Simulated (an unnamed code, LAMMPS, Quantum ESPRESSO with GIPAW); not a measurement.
# Reading the 11B spectrum of a model borate glass

The model is a borate glass of 43 atoms, B16K2O25, relaxed by DFT. Its 11B parameters were calculated by GIPAW (PBE, shifts against BF3·OEt2), field gradients by PAW.

Simulated spectrum: 11B fast MAS, 23.5 T (321.1 MHz), central transition to second order, lines broadened by 0.6 ppm; rigid lattice, with dipolar and J couplings and satellite transitions left out.

δ (ppm), intensity and a bar:
```
     19.5       0.00 
     18.8       0.00 
     18.1       0.00 
     17.4       0.00 
     16.7       0.02 
     16.0       0.10 ###
     15.3       0.19 ######
     14.6       0.44 #############
     13.9       0.62 ###################
     13.2       0.66 ####################
     12.5       0.70 #####################
     11.8       0.92 ###########################
     11.2       1.00 ##############################
     11.1       0.99 ##############################
     10.4       0.81 ########################
      9.7       0.50 ###############
      9.0       0.28 ########
      8.2       0.17 #####
      7.5       0.05 #
      6.8       0.01 
      6.1       0.00 
      5.4       0.00 
      4.7       0.00 
      4.0       0.00 
      3.3       0.00 
      2.6       0.00 
      1.9       0.00 
      1.2       0.00 
      0.5       0.01 
     -0.2       0.03 #
     -0.9       0.47 ##############
     -0.9       0.47 ##############
     -1.6       0.26 ########
     -1.9       0.47 ##############
     -2.3       0.14 ####
     -3.0       0.01 
     -3.8       0.00 
     -4.5       0.00 
     -5.1       0.00
```

Well-separated maxima, weaker and overlapping ones left out (ppm: height): 11.2: 1.00, -0.9: 0.47, -1.9: 0.47.

```tsv
line	δ_iso (ppm)	span on the shift scale (ppm)	|C_Q| (MHz)	η_Q
1	16.6	36.1	2.47	0.46
2	15.4	23.4	2.35	0.39
3	15.3	14.1	2.60	0.16
4	14.8	7.9	2.70	0.04
5	14.3	11.2	2.54	0.05
6	14.2	28.9	2.42	0.35
7	13.3	34.2	2.21	0.45
8	12.6	17.4	2.38	0.01
9	12.6	35.9	2.57	0.46
10	12.3	12.4	2.36	0.21
11	11.9	5.9	2.18	0.15
12	11.9	35.1	2.49	0.29
13	11.7	12.8	2.36	0.13
14	10.0	37.6	2.13	0.56
15	-0.9	6.1	0.34	0.96
16	-1.9	7.7	0.34	0.05
```

**Question.** What surrounds the B atoms behind each line?

In the model: B[3]: lines 1, 2, 3, 4, 5, 6, 7, 8, 9, 10, 11, 12, 13, 14; B[4]: lines 15, 16. The classes stand apart in shift or in quadrupolar coupling.

```tsv
atom	surroundings	further	mean bond (Å)	bridge angle (°)	δ_iso (ppm)
B5	B[3]	next 3 B	1.387	125	16.6
B15	B[3]	next 3 B	1.374	128	15.4
B11	B[3]	next 3 B	1.381	129	15.3
B13	B[3]	next 3 B	1.376	135	14.8
B1	B[3]	next 3 B	1.380	133	14.3
B16	B[3]	next 3 B	1.376	130	14.2
B6	B[3]	next 3 B	1.378	132	13.3
B14	B[3]	next 3 B	1.376	127	12.6
B7	B[3]	next 3 B	1.376	135	12.6
B4	B[3]	next 3 B	1.379	132	12.3
B3	B[3]	next 3 B	1.374	130	11.9
B2	B[3]	next 3 B	1.377	138	11.9
B8	B[3]	next 3 B	1.378	136	11.7
B10	B[3]	next 3 B	1.375	141	10.0
B9	B[4]	next 4 B	1.480	129	-0.9
B12	B[4]	next 4 B	1.480	131	-1.9
```

Higher coordination shields B: the mean shift drops by 15 ppm for each further neighbour. Planar BO3 has the far larger coupling (P_Q 2.4 against 0.4 MHz), which broadens its line and pulls it towards the narrow BO4 line, the more so the weaker the magnet. The shares of structural units belong to this one small cell, cooled at 100 K/ps, and are not those of a real glass; strain and the lack of motion tend to raise C_Q of tetrahedral and modifier sites. The response used a single k-point, (¼, ¼, ¼). In tests on three oxide cells of about 25 atoms that left errors of 1 to 3.5 ppm on Si and Al, under 1 ppm on B, Li and H and 5 to 12 ppm on O (r.m.s., against a shifted 2×2×2 mesh); other nuclei were not tested. Spans missed by up to 10 ppm on Si and Al and by tens of ppm on O, so none are given for anions. The reference line of 11B has a scatter of 0.18 ppm.

Measured cost of this study's runs, whether or not they are used above (PBE, K2B16O25, 43 atoms), on shared hosts:

| program | run | k-mesh | cutoff | hardware | wall time |
| --- | --- | --- | --- | --- | --- |
| unnamed code | SCF and fields at the nuclei | 2×2×2 | 420 eV | 8 threads of Arm Neoverse N1 | 21 s |

Each time is that of one step. Some steps read the files of earlier runs, which need not all be listed here.

[Logs are printed without paths, hosts, clocks, repeated set-up lines and the standing remarks that a program may print on its own settings, such as how far it seeks lower states.]

[Hosts, paths, dates, database ids (printed as entryN), source tags and the programs' standing remarks are cut or masked in the printed files.]

[Where a shifted k mesh is named, it is that of the shielding runs; field gradients and relaxations by the unnamed code can have run on the unshifted mesh.]

[This study's Quantum ESPRESSO runs used a patched development version (8.0dev).]
